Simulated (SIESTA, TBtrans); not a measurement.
# 9 atomic layers of ZnSe(001), Se-terminated, between Pd(100) leads (relaxed at zero bias, lead layers held): electron transport, part 3 of 3

Which level of theory is enough for the transmission of 9 atomic layers of ZnSe(001), Se-terminated, between Pd(100) leads (relaxed at zero bias, lead layers held)? The current runs along the third cell vector; the first and last atoms are layers of the leads.

SIESTA 5.4.2 and TBtrans 5.4.2; PBE, numerical atomic orbitals (DZP), PseudoDojo norm-conserving files converted to PSML; other levels are named step by step (the session's first sound run).

So far, conductance (G₀): step 5 (transmission at zero bias, case PBE, DZP, periodic) 0.0171. Also open channels of the lead: step 5 3.16.

In doubt: a PseudoDojo file used here is known to give poor structures and forces (steps 6, 7), which bears on pressures, cells, forces and phonons.

### 6. Self-consistent junction, 0 V, case basis SZP

This step: PBE, numerical atomic orbitals (SZP), PseudoDojo norm-conserving files converted to PSML; periodic run of the junction (SIESTA 5.4.2).

Changed here: basis SZP. A smaller basis is cheaper as a rule and a larger one more complete; the conductance shows what that is worth. The electrode was run again at this level first.

DEV.fdf reads:

```
SystemLabel DEV
NumberOfAtoms 35
NumberOfSpecies 3
%block ChemicalSpeciesLabel
  1 46 Pd
  2 34 Se
  3 30 Zn
%endblock ChemicalSpeciesLabel
LatticeConstant 1.0 Ang
%block LatticeVectors
  3.940000 0.000000 0.000000
  0.000000 3.940000 0.000000
  0.000000 0.000000 39.026839
%endblock LatticeVectors
AtomicCoordinatesFormat Ang
%block AtomicCoordinatesAndAtomicSpecies
  0.000000 0.000000 0.985000 1
  1.970000 1.970000 0.985000 1
  1.970000 0.000000 2.955000 1
  0.000000 1.970000 2.955000 1
  0.000000 0.000000 4.925000 1
  1.970000 1.970000 4.925000 1
  1.970000 0.000000 6.895000 1
  0.000000 1.970000 6.895000 1
  -0.000000 0.000000 8.881677 1
  1.970000 1.970000 8.825675 1
  1.970000 0.000000 10.748637 1
  0.000000 1.970000 10.914949 1
  0.000000 0.000000 12.604052 2
  1.970000 0.000000 14.122324 3
  1.970000 1.970000 15.592940 2
  -0.000000 1.970000 17.063515 3
  -0.000000 -0.000000 18.529584 2
  1.970000 0.000000 19.994962 3
  1.970000 1.970000 21.465555 2
  0.000000 1.970000 22.934705 3
  0.000000 -0.000000 24.452451 2
  1.970000 -0.000000 26.141126 1
  0.000000 1.970000 26.308593 1
  -0.000000 0.000000 28.175275 1
  1.970000 1.970000 28.233328 1
  1.970000 -0.000000 30.168879 1
  -0.000000 1.970000 30.162379 1
  0.000000 0.000000 32.131839 1
  1.970000 1.970000 32.131839 1
  1.970000 0.000000 34.101839 1
  0.000000 1.970000 34.101839 1
  0.000000 0.000000 36.071839 1
  1.970000 1.970000 36.071839 1
  1.970000 0.000000 38.041839 1
  0.000000 1.970000 38.041839 1
%endblock AtomicCoordinatesAndAtomicSpecies
XC.Functional GGA
XC.Authors PBE
PAO.BasisSize SZP
PAO.EnergyShift 0.01 Ry
PAO.SplitNorm 0.15
Mesh.Cutoff 300 Ry
ElectronicTemperature 300 K
Spin non-polarized
MaxSCFIterations 200
SCF.MustConverge true
SCF.DM.Tolerance 0.0001
SCF.H.Tolerance 0.001 eV
SCF.Mixer.Method Pulay
SCF.Mixer.Weight 0.05
SCF.Mixer.History 10
WriteMullikenPop 1
%block kgrid.MonkhorstPack
  8 0 0 0.0
  0 8 0 0.0
  0 0 2 0.0
%endblock kgrid.MonkhorstPack
%block TS.Elecs
  Left
  Right
%endblock TS.Elecs
%block TS.Elec.Left
  HS ELEC.TSHS
  DM-init bulk
  chemical-potential Left
  semi-inf-direction -A3
  electrode-position 1
  bulk true
  Eta 0.0001 eV
  Out-of-core true
  tbt.Out-of-core false
%endblock TS.Elec.Left
%block TS.Elec.Right
  HS ELEC.TSHS
  DM-init bulk
  chemical-potential Right
  semi-inf-direction +A3
  electrode-position end -1
  bulk true
  Eta 0.0001 eV
  Out-of-core true
  tbt.Out-of-core false
%endblock TS.Elec.Right
%block TS.ChemPots
  Left
  Right
%endblock TS.ChemPots
%block TS.ChemPot.Left
  mu V/2
  contour.eq
    begin
      C-Left
      T-Left
    end
%endblock TS.ChemPot.Left
%block TS.Contour.C-Left
  part circle
  from -150.0 eV + V/2 to -10 kT + V/2
  points 40
  method g-legendre
%endblock TS.Contour.C-Left
%block TS.Contour.T-Left
  part tail
  from prev to inf
  points 10
  method g-fermi
%endblock TS.Contour.T-Left
%block TS.ChemPot.Right
  mu -V/2
  contour.eq
    begin
      C-Right
      T-Right
    end
%endblock TS.ChemPot.Right
%block TS.Contour.C-Right
  part circle
  from -150.0 eV - V/2 to -10 kT - V/2
  points 40
  method g-legendre
%endblock TS.Contour.C-Right
%block TS.Contour.T-Right
  part tail
  from prev to inf
  points 10
  method g-fermi
%endblock TS.Contour.T-Right
TS.Elecs.Neglect.Principal true
TS.Contours.Eq.Pole 2.5 eV
%block TS.Contours.nEq
  neq
%endblock TS.Contours.nEq
%block TS.Contour.nEq.neq
  part line
  from -|V|/2 - 5 kT to |V|/2 + 5 kT
  delta 0.02 eV
  method mid-rule
%endblock TS.Contour.nEq.neq
Diag.ParallelOverK true
SaveElectrostaticPotential true
DM.UseSaveDM true
SolutionMethod diagon
TS.HS.Save true
```

Launch:

```console
$ OMP_NUM_THREADS=1 mpirun -n 4 siesta DEV.fdf > szp.scf0.out
```

What it wrote:

```text
[...]
initatomlists: Number of atoms, orbitals, and projectors:     35   460   630
siesta: k-grid: Number of k-points = 77
Attempting to read DM from file... Failed...
InitMesh: MESH = 48 x 48 x 432 = 995328
[...]
iscf     Eharris(eV)        E_KS(eV)     FreeEng(eV)     dDmax    Ef(eV) dHmax(eV)
[...]
scf:   49  -135056.968337  -135056.968340  -135057.117655  0.000014 -4.570145  0.001274
   scf:   50  -135056.968341  -135056.968341  -135057.117655  0.000016 -4.570136  0.001309
   scf:   51  -135056.968343  -135056.968342  -135057.117655  0.000021 -4.570134  0.001003
   scf:   52  -135056.968343  -135056.968342  -135057.117655  0.000005 -4.570142  0.000715
[...]
SCF Convergence by DM+H criterion
max |DM_out - DM_in|         :     0.0000054198
max |H_out - H_in|      (eV) :     0.0007150782
SCF cycle converged after 52 iterations
siesta:         Total = -135056.968342
siesta:         Fermi =      -4.570142
Job completed
```

Wall time 7.5 min (4 MPI ranks of Arm Neoverse V2, shared host); peak memory 1.3 GiB.

This step gave:

- free energy: -135057.1177 eV
- Fermi energy: -4.570 eV
- orbitals: 460
- lead step: -0.004439 eV

Counted from each run's Fermi level, the end layer's on-site energies lie 0.0044 eV from those of the bulk electrode, a small step on average.

### 7. T(E) at 0 V, case basis SZP

This step: PBE, numerical atomic orbitals (SZP), PseudoDojo norm-conserving files converted to PSML; Hamiltonian of the periodic cell between leads' self-energies (TBtrans 5.4.2).

TBT.fdf reads:

```
TS.Voltage 0 eV
TBT.HS DEV.TSHS
%block TBT.k
  14 0 0 0.0
  0 14 0 0.0
  0 0 1 0.0
%endblock TBT.k
%block TBT.Contour.line
  from -1.02 eV to 1.02 eV
  delta 0.04 eV
  method mid-rule
%endblock TBT.Contour.line
TBT.T.Bulk true
TBT.DOS.Gf true
TBT.T.Eig 0
TBT.Elecs.Eta 0.0001 eV
%include DEV.fdf
```

Launch:

```console
$ OMP_NUM_THREADS=1 mpirun -n 4 tbtrans TBT.fdf > szp.tbt0.out
```

What it wrote:

```text
[set-up: chosen lines alone; mixer, timer, moment and ruler lines and repeats of a warning are left out throughout]
                           *  WELCOME TO TBtrans  *
reinit: Reading from file TBT.fdf
reinit: System Label: DEV
tbt: Number of transport k-points = 100
tbt: Electronic temperature (reference)             =  300.0000 K
tbt: No applied bias
tbt:           >> Electrodes <<
tbt: >> Left
tbt:   Chemical shift                               =    0.000000 eV
tbt:   Electronic temperature                       =  300.000000 K
[...]
tbt:   Electronic temperature                       =  300.000000 K
tbt:   Electrode self-energy imaginary Eta          =  0.1000E-03 eV
ts:              >> TBtrans contour <<
 Left principal cell is perfect!
 Right principal cell is perfect!
Region (19): [A]-device
  [ 9 -- 27 ]
  [ 1 -- 8 ]
  [ 9 -- 14 ]
  [ 28 -- 35 ]
  [ 21 -- 27 ]
Region (4): [TRI] device region
tbt: [memory] sum of electrode and sparse: 8.654 MB
tbt: Estimated file size of DEV.TBT.nc: 9.017 MB
[...]
Currents (ensure entire Fermi function window):
Left -> Right, V [V] / I [A]:  0.00000     V /  0.00000     A
Left -> Right, V [V] / P [W]:  0.00000     V /  0.00000     W
```

It took 2.3 min on 4 MPI ranks; peak memory 0.21 GiB.

Numbers from this step:

* transmission at the Fermi level: 0.006079
* open channels of the lead: 3.078
* conductance: 0.005385 G₀
* conductance per area: 2.69e12 S/m²

One spin. Table of transmission by energy, zero at the Fermi level:

```
energy (eV)  transmission
     -1.000       0.00491
     -0.920       0.00440
     -0.880       0.00475
     -0.800       0.00459
     -0.720       0.00432
     -0.640       0.00431
     -0.600       0.00435
     -0.520       0.00461
     -0.440       0.00393
     -0.360       0.00476
     -0.320       0.00464
     -0.240       0.00663
     -0.160       0.00495
     -0.120        0.0109
     -0.040       0.00541
      0.000       0.00608
      0.040       0.00417
      0.120        0.0141
      0.160       0.00375
      0.200       0.00755
      0.240       0.00373
      0.320       0.00409
      0.360       0.00198
      0.440       0.00324
      0.520       0.00169
      0.600       0.00165
      0.640       0.00167
      0.720       0.00175
      0.800       0.00187
      0.880       0.00205
      0.920       0.00215
      1.000       0.00239
```

The conductance is 0.00538 G0, 0.32 times that of the case PBE, DZP, periodic. That is a thermal mean; T at the Fermi level itself gives 0.00608 G0, and T(E) is not smooth near it. Per area that is a resistance of 0.372 Ω µm².

### 8. The ladder of levels

This step: transmission of one junction over levels of basis, functional and code, with cost (SIESTA post-processed).

The levels are set side by side. They share one geometry, unless a row names other leads, so they differ by the settings that each row names.

Times from shared hosts. Ladder, by row:

```
             level  program  T at E_F, sum over listed spins  conductance (G0)  r.m.s. of T(E) from the first row  core-minutes, all zero-bias steps
PBE, DZP, periodic  TBtrans                          0.01528           0.01707                                  0                              86.35
         basis SZP  TBtrans                         0.006079          0.005385                           0.009902                              39.89
```

1e-10 stands for smaller values and for energies where a level's lead has no channel. The transmission by energy, zero at the Fermi level:

```
energy (eV)  PBE, DZP, periodic  basis SZP
     -1.000             0.00925    0.00491
     -0.920             0.00906    0.00440
     -0.800             0.00843    0.00459
     -0.720             0.00965    0.00432
     -0.600             0.00965    0.00435
     -0.520             0.00998    0.00461
     -0.440              0.0106    0.00393
     -0.320              0.0135    0.00464
     -0.240              0.0163    0.00663
     -0.160              0.0170    0.00495
     -0.120              0.0370     0.0109
     -0.040              0.0169    0.00541
      0.000              0.0153    0.00608
      0.040              0.0149    0.00417
      0.080              0.0293    0.00340
      0.160              0.0145    0.00375
      0.200              0.0237    0.00755
      0.240             0.00946    0.00373
      0.320             0.00646    0.00409
      0.440             0.00813    0.00324
      0.520             0.00652    0.00169
      0.600             0.00751    0.00165
      0.720             0.00987    0.00175
      0.800              0.0121    0.00187
      0.920              0.0169    0.00215
      1.000              0.0211    0.00239
```

### 9. Outcome

* conductance, PBE, DZP, periodic: 0.0171 G₀
* conductance, basis SZP: 0.00538 G₀
* largest force component left on a free atom in the relaxation shown, at its settings: 0.0486 eV/Å

**Reading.** The conductance is 0.0171 G0 by PBE, DZP, periodic and spans 0.00538 (basis SZP) to 0.0171 G0 (PBE, DZP, periodic) over the 2 levels of the ladder counted here; side tests aren't counted. So the choice decides the result. In the case PBE, DZP, periodic the junction passes 0.54 % of what the lead's channels allow. Among rungs that give a conductance the cost spans 40 to 86 core-minutes on shared hosts, where costs within about 30 % count as alike and the number of cycles enters too; no other level comes within 10 % of the conductance by PBE, DZP, periodic. In the case PBE, DZP, periodic T(E) doesn't run one way near the Fermi level; it lies from 0.015 to 0.029 within 0.08 eV. The transverse mesh and the energy step were not refined, so the conductance is not shown to be converged. The barrier is strained to the lead's lattice, with one termination and registry; semilocal functionals give it too small a gap. Of the session's 8 records, 1 is not shown: repeated electrode runs and relaxations, cycles of the same form as earlier ones, some side tests of settings, or summaries that rest on unsound runs.

[Logs are printed without paths, hosts, clocks, repeated set-up lines and the standing remarks that a program may print on its own settings, such as how far it seeks lower states.]

[Hosts, paths, dates, database ids (printed as entryN), source tags and the programs' standing remarks are cut or masked in the printed files.]

[The hand estimate by Mott's formula is printed only where it lies within 25 % of the full integral.]
